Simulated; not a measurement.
Computed results, one entry a study.

**Y in Al(111), 2x2: scattering by a point defect**

The cell holds 44 atoms: 43 Al and 1 Y. Cell: a = 5.725 Å, b = 5.725 Å, c = 25.761 Å, α = 86.8°, β = 93.2°, γ = 120.0°. It derives from Al. Regions: lead, 24 atoms (24 Al); scattering region, 20 atoms (19 Al and 1 Y). The structure is stacked along c, and the current runs across the ab planes.

| Property | Result |
| --- | --- |
| method | plane-wave DFT, PBE, PAW files; ballistic transport by layer matching (Landauer), zero bias; PAW set soft_1 (and 1 further level or step) |
| program | unnamed code |
| settings of one run | cutoff 420 eV, 5×5×1 k-mesh, Fermi-Dirac occupations, smearing width 0.1 eV, face Al(111), defect Y, site substitutional, lateral cell 2x2, PAW set soft 1 |
| cost | 2 runs, 17 min in all on 4 threads of Arm Neoverse V1, shared host (the runs of this entry) |
| share of channels that pass, rigid | 0.681 |
| area resistance, rigid | 0.311 fΩ m² |
| resistivity per at.% from the area resistance, times 3/4, rigid | 3.99 µΩ cm |

The plane of defects adds 0.31 fΩ m². Scaled to one atomic per cent that is 5.3 µΩ cm as it stands and 4.0 with the factor 3/4 for isotropic scattering on a spherical Fermi surface; with the reflection in place of the resistance taken as linear in the density it would be 2.7. These are rough estimates of the dilute value, not bounds. One Y in each 2x2 cell reflects 32 % of the lead's channels.

[Hosts, paths, dates, database ids (printed as entryN), source tags and the programs' standing remarks are cut or masked in the printed files.]
